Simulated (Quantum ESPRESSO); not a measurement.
# OH on Ti(0001), hcp start, 2x2 cell: work function, bands and core levels, part 5 of 6

What would XPS and UPS show for OH on Ti(0001), hcp start, 2x2 cell?

Quantum ESPRESSO 7.5; DFT, PBE, plane waves, ultrasoft GBRV pseudopotentials, scalar-relativistic.

So far, work function, upper face (eV): step 3 (the clean face: planar potential) 4.43; step 7 (18 atoms, operation self-consistent run) 3.51.

## 8. Projected DOS and spectra

projwfc.x splits the states by atom and shell, which the spectra need, since each shell has its own cross section.

Contents of projwfc.in:

```
&projwfc
  prefix = 'pes'
  outdir = './tmp'
  filpdos = 'pes'
  ngauss = 0
  degauss = 0.01102
  DeltaE = 0.05
  Emin = -26.93
  Emax = 15.07
/
```

Started as:

```console
OMP_NUM_THREADS=1 mpirun -n 4 projwfc.x -in projwfc.in > projwfc.out
```

Log:

```text
[banner, memory and clock lines left out]
Program PROJWFC v.7.5 starts

          URL

     ./tmp/pes.save/

     IMPORTANT: XC functional enforced from input :
     Exchange-correlation= PBE
                           (   1   4   3   4   0   0   0)
     Any further DFT definition will be discarded
     Please, verify this is what you really want

     Check: negative core charge=   -0.000004

     negative rho (up, down):  2.751E-02 0.000E+00

     Adding external electric field

     Computed dipole along edir(3) :
        Dipole                0.3094 Ry au,          0.7863 Debye
        Dipole field          0.0008 Ry au,

        Potential amp.       -0.0698 Ry
        Total length         43.4032 bohr

     Gaussian broadening (read from input): ngauss,degauss=   0    0.011020

     Calling projwave ....
     one sub-group per band group will be used

     linear algebra parallelized on   4 procs

  Problem Sizes
  natomwfc =          165
  nx       =           83
  nbnd     =          120
  nkstot   =           20
  npwx     =         5228
  nkb      =          303

     Atomic states used for projection
     (read from pseudopotential files):

     state #   1: atom   1 (H  ), wfc  1 (l=0 m= 1)
     state #   2: atom   2 (O  ), wfc  1 (l=0 m= 1)
     state #   3: atom   2 (O  ), wfc  2 (l=1 m= 1)
     state #   4: atom   2 (O  ), wfc  2 (l=1 m= 2)
     state #   5: atom   2 (O  ), wfc  2 (l=1 m= 3)
     state #   6: atom   3 (Ti ), wfc  1 (l=0 m= 1)
     state #   7: atom   3 (Ti ), wfc  2 (l=1 m= 1)
     state #   8: atom   3 (Ti ), wfc  2 (l=1 m= 2)
     state #   9: atom   3 (Ti ), wfc  2 (l=1 m= 3)
     state #  10: atom   3 (Ti ), wfc  3 (l=0 m= 1)
     state #  11: atom   3 (Ti ), wfc  4 (l=2 m= 1)
     state #  12: atom   3 (Ti ), wfc  4 (l=2 m= 2)
     state #  13: atom   3 (Ti ), wfc  4 (l=2 m= 3)
     state #  14: atom   3 (Ti ), wfc  4 (l=2 m= 4)
     state #  15: atom   3 (Ti ), wfc  4 (l=2 m= 5)
     state #  16: atom   4 (Ti ), wfc  1 (l=0 m= 1)
     state #  17: atom   4 (Ti ), wfc  2 (l=1 m= 1)
     state #  18: atom   4 (Ti ), wfc  2 (l=1 m= 2)
     state #  19: atom   4 (Ti ), wfc  2 (l=1 m= 3)
     state #  20: atom   4 (Ti ), wfc  3 (l=0 m= 1)
     state #  21: atom   4 (Ti ), wfc  4 (l=2 m= 1)
[...]
state # 158: atom  18 (Ti ), wfc  2 (l=1 m= 2)
     state # 159: atom  18 (Ti ), wfc  2 (l=1 m= 3)
     state # 160: atom  18 (Ti ), wfc  3 (l=0 m= 1)
     state # 161: atom  18 (Ti ), wfc  4 (l=2 m= 1)
     state # 162: atom  18 (Ti ), wfc  4 (l=2 m= 2)
     state # 163: atom  18 (Ti ), wfc  4 (l=2 m= 3)
     state # 164: atom  18 (Ti ), wfc  4 (l=2 m= 4)
     state # 165: atom  18 (Ti ), wfc  4 (l=2 m= 5)

 k =   0.0000000000  0.0000000000  0.0000000000
==== e(   1) =   -53.92037 eV ====
     psi = 0.479*[#  26]+0.210*[#  16]+0.156*[#  36]+0.114*[#   6]+0.006*[#  10]
          +0.005*[#  40]+0.004*[#  20]+0.003*[#  56]+0.003*[#  66]+0.003*[#  46]
          +0.003*[#  30]+0.002*[#  76]+0.002*[#  60]+0.002*[#   3]+0.002*[#  70]
          +0.002*[#  50]+0.001*[#  80]
    |psi|^2 = 1.000
==== e(   2) =   -53.86731 eV ====
     psi = 0.254*[# 136]+0.233*[# 126]+0.233*[# 156]+0.232*[# 146]+0.005*[# 130]
          +0.005*[# 150]+0.005*[# 160]+0.005*[#  86]+0.005*[#  96]+0.005*[# 106]
          +0.005*[# 140]+0.005*[# 116]+0.002*[#  90]+0.002*[# 100]+0.002*[# 110]
          +0.002*[# 120]
    |psi|^2 = 1.000
==== e(   3) =   -53.85466 eV ====
     psi = 0.483*[#  26]+0.354*[#  16]+0.100*[#  36]+0.049*[#   6]+0.004*[#  30]
          +0.003*[#  76]+0.001*[#   4]+0.001*[#   5]
    |psi|^2 = 1.000
==== e(   4) =   -53.83325 eV ====
     psi = 0.510*[#  36]+0.394*[#  16]+0.069*[#   6]+0.016*[#  26]+0.002*[#  20]
          +0.002*[#   5]+0.002*[#  46]
    |psi|^2 = 1.000
==== e(   5) =   -53.82111 eV ====
     psi = 0.749*[#   6]+0.214*[#  36]+0.023*[#  16]+0.004*[#  26]+0.002*[#  10]
          +0.001*[#  40]+0.001*[#  66]
    |psi|^2 = 1.000
==== e(   6) =   -53.79386 eV ====
     psi = 0.728*[# 136]+0.096*[# 126]+0.086*[# 156]+0.081*[# 146]+0.003*[# 140]
          +0.002*[#  86]
    |psi|^2 = 1.000
==== e(   7) =   -53.79147 eV ====
     psi = 0.631*[# 126]+0.283*[# 156]+0.077*[# 146]+0.002*[# 130]+0.002*[#  96]

    |psi|^2 = 1.000
==== e(   8) =   -53.79136 eV ====
     psi = 0.591*[# 146]+0.380*[# 156]+0.021*[# 126]+0.002*[# 150]+0.001*[# 116]
          +0.001*[# 160]
    |psi|^2 = 1.000
==== e(   9) =   -53.66980 eV ====
     psi = 0.153*[#  66]+0.145*[#  46]+0.142*[#  76]+0.120*[#  56]+0.106*[#  86]
          +0.093*[# 106]+0.091*[#  96]+0.089*[# 116]+0.005*[#  60]+0.004*[#   6]
          +0.004*[#  50]+0.004*[#  70]+0.004*[#  80]+0.004*[#  90]+0.004*[# 100]
          +0.004*[# 110]+0.004*[# 120]+0.003*[# 146]+0.003*[#  36]+0.003*[# 126]
          +0.003*[# 156]+0.003*[#  16]+0.003*[# 136]+0.002*[#  26]
    |psi|^2 = 1.000
==== e(  10) =   -53.60094 eV ====
     psi = 0.171*[#  86]+0.136*[# 106]+0.134*[#  96]+0.134*[# 116]+0.128*[#  66]
          +0.107*[#  46]+0.099*[#  76]+0.066*[#  56]+0.003*[# 126]+0.003*[# 146]
          +0.003*[# 156]+0.002*[# 136]+0.002*[#   6]+0.001*[#  16]+0.001*[#  36]
          +0.001*[#  26]
    |psi|^2 = 1.000
==== e(  11) =   -53.58301 eV ====
     psi = 0.523*[#  66]+0.207*[#  46]+0.125*[# 116]+0.068*[#  76]+0.049*[#  96]
          +0.016*[# 106]+0.004*[#  56]+0.001*[#  70]+0.001*[#  36]+0.001*[#  86]

    |psi|^2 = 1.000
==== e(  12) =   -53.58179 eV ====
     psi = 0.440*[#  76]+0.316*[#  46]+0.127*[# 106]+0.092*[#  96]+0.012*[#  66]
          +0.004*[# 116]+0.001*[#  56]
    |psi|^2 = 1.000
==== e(  13) =   -53.57876 eV ====
     psi = 0.460*[#  56]+0.304*[#  86]+0.055*[#  76]+0.048*[# 106]+0.041*[#  46]
          +0.037*[#  96]+0.024*[#  66]+0.023*[# 116]
    |psi|^2 = 1.000
==== e(  14) =   -53.55589 eV ====
     psi = 0.396*[#  86]+0.331*[#  56]+0.084*[# 106]+0.060*[#  96]+0.039*[# 116]
          +0.038*[#  76]+0.026*[#  46]+0.015*[#  66]+0.003*[#  90]+0.002*[#  60]
          +0.001*[# 136]
    |psi|^2 = 1.000
==== e(  15) =   -53.55492 eV ====
     psi = 0.426*[# 106]+0.323*[#  96]+0.126*[#  76]+0.090*[#  46]+0.018*[# 116]
          +0.004*[#  66]+0.002*[# 110]+0.002*[# 100]+0.001*[#  80]+0.001*[#  50]
          +0.001*[#  86]
    |psi|^2 = 1.000
==== e(  16) =   -53.55454 eV ====
     psi = 0.550*[# 116]+0.195*[#  96]+0.124*[#  66]+0.053*[# 106]+0.050*[#  46]
          +0.014*[#  76]+0.003*[# 120]+0.002*[#  86]+0.002*[#  70]+0.001*[# 100]

    |psi|^2 = 1.000
[...]
+0.061*[#  27]+0.054*[#  39]+0.048*[#  17]+0.014*[#   2]+0.011*[#  47]
          +0.010*[#  67]+0.009*[#  77]+0.006*[#   3]+0.004*[#   7]+0.003*[#  49]
[...]
+0.002*[# 137]+0.002*[#  39]+0.001*[#  28]+0.001*[#  97]
[...]
+0.001*[#  48]+0.001*[#  58]+0.001*[#  90]
[...]
+0.001*[# 127]
[...]
+0.002*[#  57]+0.002*[#  47]
[...]
+0.001*[#  88]+0.001*[#  98]+0.001*[# 120]+0.001*[# 109]
[...]
+0.001*[#   9]+0.001*[#  89]
[...]
+0.001*[#  39]+0.001*[#  47]+0.001*[#  67]
[...]
+0.001*[# 128]+0.001*[# 138]
[...]
+0.002*[# 159]+0.001*[#  39]+0.001*[#  90]+0.001*[# 139]
[...]
+0.002*[#  97]+0.001*[#   9]+0.001*[# 159]
[...]
+0.001*[# 159]
[...]
+0.001*[#  68]+0.001*[# 137]
[...]
+0.001*[#  69]+0.002*[# 108]+0.001*[#  78]
[...]
+0.002*[# 147]+0.002*[#   8]+0.001*[#  67]
[...]
+0.007*[#  88]+0.003*[# 109]+0.002*[# 119]+0.001*[#  98]
[...]
+0.001*[#  78]+0.001*[#  97]+0.001*[# 109]
[...]
+0.001*[#  98]+0.001*[# 108]+0.001*[#  97]
[...]
+0.001*[# 107]+0.001*[# 119]
[...]
+0.002*[#  49]+0.002*[#  87]+0.001*[#  28]+0.001*[#  29]
[...]
+0.002*[#  99]+0.001*[#  89]
[...]
+0.001*[#  27]+0.001*[#  48]
[...]
+0.001*[#  79]+0.001*[# 109]
[...]
+0.001*[#  18]
[...]
+0.001*[#  99]
[...]
+0.001*[# 158]
[...]
+0.002*[# 158]+0.002*[# 127]+0.001*[# 157]
[...]
+0.002*[#  39]+0.001*[#  79]+0.001*[# 117]
[...]
+0.009*[#   7]
[...]
+0.001*[#  38]
[...]
+0.003*[# 149]+0.003*[# 158]+0.003*[# 159]+0.001*[#  39]
[...]
+0.002*[# 149]+0.002*[# 159]+0.001*[# 129]+0.001*[#  19]
[...]
+0.002*[# 158]+0.001*[#  28]+0.001*[#  38]+0.002*[# 148]
[...]
+0.001*[#  43]+0.001*[#  36]
[...]
+0.001*[#  31]+0.001*[#  25]+0.001*[#  29]
[...]
+0.001*[#   3]+0.001*[#  13]+0.001*[#  16]
[...]
+0.001*[#  38]+0.001*[#  39]
[...]
+0.002*[#   2]+0.001*[#   6]+0.001*[#  45]+0.001*[#  26]
[...]
+0.001*[#  47]+0.001*[#  67]+0.001*[#  77]
[...]
+0.001*[# 134]
[...]
+0.001*[#  30]+0.001*[# 103]+0.001*[# 131]+0.001*[#  45]
[...]
+0.001*[# 133]+0.001*[# 151]+0.001*[# 111]+0.001*[# 114]
[...]
+0.001*[#  24]+0.001*[#   4]+0.001*[#  23]+0.001*[#  80]
[...]
+0.003*[# 123]+0.002*[#  83]+0.001*[#  73]
[...]
+0.001*[#   5]+0.001*[# 151]
[...]
+0.002*[#  33]+0.002*[#  43]
[...]
+0.001*[#  91]+0.001*[# 110]+0.001*[# 122]+0.001*[# 111]
[...]
+0.001*[#  55]+0.001*[#  65]+0.001*[#  92]+0.001*[# 102]
[...]
+0.002*[#  80]+0.002*[#  83]+0.002*[#  70]+0.001*[#  73]
[...]
+0.001*[#  60]+0.001*[# 130]
[...]
+0.001*[# 133]+0.001*[# 165]
[...]
+0.001*[#  63]+0.001*[#  81]
[...]
k =   0.0000000000  0.1924501797  0.0000000000
[...]
+0.002*[#  70]+0.001*[#  80]
[...]
+0.001*[# 110]+0.001*[#  70]
[...]
+0.002*[#  17]+0.002*[# 139]+0.001*[#   5]+0.001*[#  49]
[...]
+0.001*[# 148]+0.001*[# 158]+0.001*[# 107]
[...]
+0.001*[#  77]+0.001*[#  88]+0.001*[#  97]+0.001*[#  98]
[...]
+0.002*[# 157]+0.002*[#  38]+0.002*[#  99]+0.001*[#  49]
[...]
+0.001*[# 120]+0.001*[# 148]+0.001*[# 158]
[...]
+0.007*[#  57]+0.007*[# 157]+0.006*[#  27]+0.006*[#  39]+0.00
[... cut ...]
050*[# 104]+0.047*[# 121]+0.040*[# 111]+0.039*[# 115]
[...]
+0.001*[#  72]+0.001*[# 100]+0.001*[# 130]
[...]
+0.001*[# 100]+0.001*[# 125]+0.001*[#  21]+0.001*[#  20]
[...]
k =  -0.5000000000 -0.2886752695  0.0000000000
[...]
+0.002*[#  36]+0.002*[#  60]+0.001*[#   3]+0.002*[#  70]
[...]
psi = 0.640*[#   6]+0.351*[#  36]+0.002*[#  40]+0.002*[#  66]
[...]
+0.001*[# 150]
[...]
+0.001*[# 160]
[...]
+0.002*[#  90]
[...]
+0.002*[#  70]
[...]
+0.047*[#  96]+0.020*[#  76]+0.009*[#  46]+0.001*[# 136]
[...]
+0.001*[# 136]
[...]
+0.001*[# 136]
[...]
+0.002*[# 110]+0.002*[#  50]+0.002*[#  80]
[...]
+0.001*[#  30]
[...]
+0.001*[#  99]+0.001*[#  40]+0.001*[# 148]
[...]
+0.001*[# 118]
[...]
+0.001*[#  60]+0.001*[# 107]
[...]
|psi|^2 = 0.999
==== e(  23) =   -30.23904 eV ====
     psi = 0.173*[# 137]+0.159*[# 147]+0.137*[# 157]+0.129*[# 127]+0.068*[# 107]
[...]
+0.001*[# 110]+0.001*[# 129]
    |psi|^2 = 0.999
==== e(  24) =   -30.23492 eV ====
     psi = 0.157*[#  39]+0.149*[#   9]+0.115*[#  17]+0.105*[# 147]+0.057*[#  38]
[...]
+0.002*[#  48]+0.001*[#  49]+0.001*[# 109]
    |psi|^2 = 0.999
==== e(  25) =   -30.21990 eV ====
     psi = 0.252*[# 159]+0.249*[# 129]+0.081*[# 128]+0.079*[# 137]+0.078*[# 158]
[...]
+0.002*[# 140]+0.002*[# 150]+0.002*[# 120]+0.001*[#   8]
    |psi|^2 = 0.999
==== e(  26) =   -30.21933 eV ====
     psi = 0.234*[# 139]+0.226*[# 149]+0.073*[# 138]+0.073*[# 148]+0.060*[#  17]
[...]
+0.001*[#  67]+0.001*[#  87]+0.001*[# 108]
    |psi|^2 = 0.999
==== e(  27) =   -30.18591 eV ====
     psi = 0.303*[# 147]+0.298*[# 137]+0.060*[#  99]+0.059*[# 109]+0.051*[# 129]
[...]
+0.001*[#   9]+0.001*[#  49]+0.001*[#  58]
    |psi|^2 = 0.999
==== e(  28) =   -30.18530 eV ====
     psi = 0.305*[# 127]+0.297*[# 157]+0.060*[#  89]+0.057*[# 119]+0.050*[# 139]
[...]
+0.001*[#  29]+0.001*[#  69]
    |psi|^2 = 0.999
==== e(  29) =   -30.14901 eV ====
     psi = 0.206*[#  29]+0.187*[#  18]+0.154*[#  28]+0.095*[#  38]+0.054*[#   7]
[...]
+0.006*[#  98]+0.005*[# 128]+0.004*[#  77]+0.004*[#  79]+0.004*[#  10]
          +0.004*[#  69]+0.003*[#  58]+0.003*[#  97]+0.003*[# 109]+0.002*[#  40]
          +0.002*[# 157]+0.002*[#  27]+0.001*[# 108]+0.001*[#  30]+0.001*[# 138]

    |psi|^2 = 0.999
==== e(  30) =   -30.12296 eV ====
     psi = 0.335*[#  28]+0.083*[#  38]+0.059*[#  19]+0.054*[#  18]+0.051*[#  37]
          +0.051*[#  39]+0.046*[#  69]+0.043*[#  58]+0.037*[#   8]+0.036*[#  29]
          +0.027*[#  47]+0.025*[#  59]+0.016*[# 107]+0.016*[# 157]+0.012*[# 139]
          +0.008*[#   9]+0.008*[#  89]+0.008*[#  27]+0.008*[#  48]+0.006*[# 128]
          +0.006*[# 148]+0.006*[#  77]+0.006*[# 118]+0.005*[#  68]+0.005*[#  57]
          +0.005*[# 158]+0.004*[#  97]+0.004*[# 119]+0.003*[# 149]+0.003*[#  17]
          +0.003*[# 147]+0.003*[#  79]+0.003*[#  78]+0.001*[#  20]+0.001*[# 117
```

The job ended after 8.3 s (4 MPI ranks of Arm Neoverse V2, shared host).

Numbers from this step:

* share of occupied states in no projected shell: 0.0755 of the occupied states in the window
* DOS at the Fermi level: 33.42 states/eV/cell

The DOS has structure finer than the step of the table below, so its rows give means over 1 eV, whole bins alone (the curve runs from -24.1 to 0.722 eV). Peaks (eV: height): total -22.1: 7.13, -6.6: 12.2, -0.8: 36.4, 0.2: 36.3; Ti 3d -0.8: 29.2, 0.2: 30.2; Ti 4s -4.5: 3.47, -3.6: 4.41, -2.9: 7.61, -2.4: 7.13; Ti 4p* -0.8: 4.36, 0.2: 4.80; O 2p -10.0: 5, -6.6: 10.1.

* holds the states left over by the projection beside any projected weight of its own. Table of DOS by E, zero at the Fermi level; means over each step; values in states/eV/cell:

```
E (eV)   total   Ti 3d   Ti 4s  Ti 4p*    O 2p     H 1s     O 2s
   -23  8.0e-4       0  2.6e-5  1.5e-5  1.5e-5   1.1e-4   6.1e-4
   -22    2.00  0.0392  0.0642  0.0366  0.0371    0.286     1.52
   -21       0       0       0       0       0        0        0
   -20       0       0       0       0       0        0        0
   -19       0       0       0       0       0        0        0
   -18       0       0       0       0       0        0        0
   -17       0       0       0       0       0        0        0
   -16       0       0       0       0       0        0        0
   -15       0       0       0       0       0        0        0
   -14       0       0       0       0       0        0        0
   -13       0       0       0       0       0        0        0
   -12       0       0       0       0       0        0        0
   -11       0       0       0       0  2.2e-5   3.8e-6        0
   -10    2.00   0.103  0.0747  0.0423    1.43    0.252   0.0951
    -9       0       0       0       0  2.4e-5   4.3e-6        0
    -8       0       0       0       0       0        0        0
    -7    2.36   0.205   0.145  0.0316    1.97   6.3e-4  0.00441
    -6    1.90   0.144   0.340  0.0232    1.39   7.6e-4  0.00509
    -5    1.35  0.0261    1.28  0.0215  0.0141   4.7e-4  0.00269
    -4    2.96   0.194    2.65  0.0803  0.0241  0.00124  0.00679
    -3    5.99    1.59    4.14   0.218  0.0312  0.00395   0.0104
    -2    17.0    10.7    5.13    1.07  0.0596  0.00711   0.0147
    -1    23.6    19.2    1.74    2.60  0.0412   0.0195   0.0111
     0    29.3    23.8    1.45    3.93  0.0669   0.0701   0.0144
```

This run's widths, added to any smearing of the DOS itself: Gaussian 0.35 eV, Lorentzian 0.1 eV plus 0.05 an eV of depth. The intensity by binding energy, zero at the Fermi level; values in % of the maximum within 13 eV:

```
binding energy (eV)  21.2 eV  60 eV  600 eV  1486.7 eV  9251.7 eV
                 -1     1.43   1.47    1.48       1.70       1.18
                  0     51.4   53.6    51.1       51.1       21.7
                  1     86.5   86.8    86.3       86.2       38.0
                  2     46.3   43.0    55.5       82.7       93.1
                  3     9.42   9.35    18.3       45.2       76.4
                  4     2.64   2.97    7.33       22.3       41.3
                  5     2.14   2.74    4.04       12.0       22.2
                  6     12.0   16.9    6.51       7.65       6.79
                  7     14.5   20.5    7.22       6.84       3.44
                  8     1.89   2.59    1.11       1.30      0.940
                  9     2.37   3.13    1.42       1.68      0.965
                 10     16.4   21.5    9.31       10.5       4.57
                 11     2.10   2.76    1.28       1.53      0.786
                 12        -  0.810   0.458      0.606      0.376
                 13        -  0.430   0.309      0.450      0.295
                 14        -  0.290   0.272      0.425      0.277
                 15        -  0.227   0.280      0.460      0.292
                 16        -  0.200   0.324      0.553      0.338
                 17        -  0.200   0.416      0.730      0.432
                 18        -  0.232   0.598       1.07      0.615
                 19        -  0.325   0.990       1.79       1.01
                 20        -  0.597    2.04       3.70       2.06
                 21        -   1.72    6.26       11.4       6.32
                 22        -   6.31    23.4       42.6       23.6
                 23        -   2.31    8.50       15.5       8.57
                 24        -  0.686    2.45       4.46       2.48
```

Maxima picked by a test of local sharpness, so broad peaks and shoulders can be missing; peaks within 0.45 eV of a curve's cut are left out. Valence peaks, by row:

```
photon energy (eV)  binding energy (eV)  height (% of the maximum within 13 eV)  main shell  its share (%)
              21.2                   10                                   16.61        O 2p           82.8
              21.2                6.503                                   41.88        O 2p          92.45
              21.2               0.7534                                     100       Ti 3d          98.58
                60                 22.1                                   6.468        O 2s          85.85
                60                   10                                   21.71        O 2p          89.42
                60                6.503                                   59.35        O 2p          92.07
                60               0.7534                                     100       Ti 3d          98.53
               600                 22.1                                   23.95        O 2s          98.29
               600                   10                                   9.409        O 2p          61.54
               600                6.503                                   20.42        O 2p          79.81
               600               0.7534                                     100       Ti 3d           91.6
              1487                 22.1                                   43.69        O 2s          98.53
              1487                   10                                   10.61        O 2s          44.79
              1487                6.503                                   18.71        O 2p          65.39
              1487                1.853                                   84.56       Ti 4s          48.71
              1487               0.7534                                     100       Ti 3d          74.35
              9252                 22.1                                   24.16        O 2s          97.04
              9252                   10                                    4.62        O 2s          56.02
              9252                6.503                                   8.373       Ti 4s           80.9
              9252                2.253                                     100       Ti 4s          97.38
              9252               0.7534                                   43.76       Ti 4s           82.5
```

(Continued in part 6 of 6.)

[Logs are printed without paths, hosts, clocks, repeated set-up lines and the standing remarks that a program may print on its own settings, such as how far it seeks lower states.]

[Hosts, paths, dates, database ids (printed as entryN), source tags and the programs' standing remarks are cut or masked in the printed files.]

[Maps of the electrostatic potential energy from the unnamed code leave out the sawtooth potential of an applied field or a dipole correction, so their vacuum need not be flat; work functions include it.]
